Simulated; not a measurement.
Records of electronic-structure calculations.

**Puckered SnTe monolayer in a perpendicular field**

The cell holds 4 atoms: 2 Sn and 2 Te. Its edges and angles: a = 4.673 Å, b = 4.549 Å, c = 21.098 Å, α = 90.0°, β = 90.0°, γ = 90.0°. Vacuum lies along c.

```
method                                     : plane-wave DFT, PBE-D3(BJ), built-in PAW (and 1 further level or step)
program                                    : unnamed code
settings of one run                        : cutoff 420 eV, 10×10×1 k-mesh, smearing width 0.02585 eV, 1 layers, stack puckered SnTe monolayer
cost                                       : 4 runs, 2 min in all on 2 threads of AMD EPYC 9R45, shared host (the runs of this entry)
notes                                      : The program’s warnings: xc potential rough in thin density. Semilocal functionals give gaps that are too small, and excitons are not included. Spin-orbit coupling is left out, which matters for the bands of elements this heavy.
gap without field                          : 0.835 eV
ionisation energy, upper face              : 4.22 eV
electron affinity, upper face              : 3.38 eV
equivalent conductor thickness, atoms held : 5.85 Å
```

The induced dipole equals that of a perfect conductor 5.85 Å thick, while the outer atoms lie 3.10 Å apart; an out-of-plane ε follows only once a thickness t is chosen, by 1 − 1/ε = 5.85 Å / t. The gap stays within 0.01 eV of 0.84 eV over the fields run, up to 0.1 V/Å in size.

[Logs are printed without paths, hosts, clocks, repeated set-up lines and the standing remarks that a program may print on its own settings, such as how far it seeks lower states.]

[Hosts, paths, dates, database ids (printed as entryN), source tags and the programs' standing remarks are cut or masked in the printed files.]

[Maps of the electrostatic potential energy from the program leave out the sawtooth potential of an applied field or a dipole correction, so their vacuum need not be flat; planar profiles and work functions include it.]
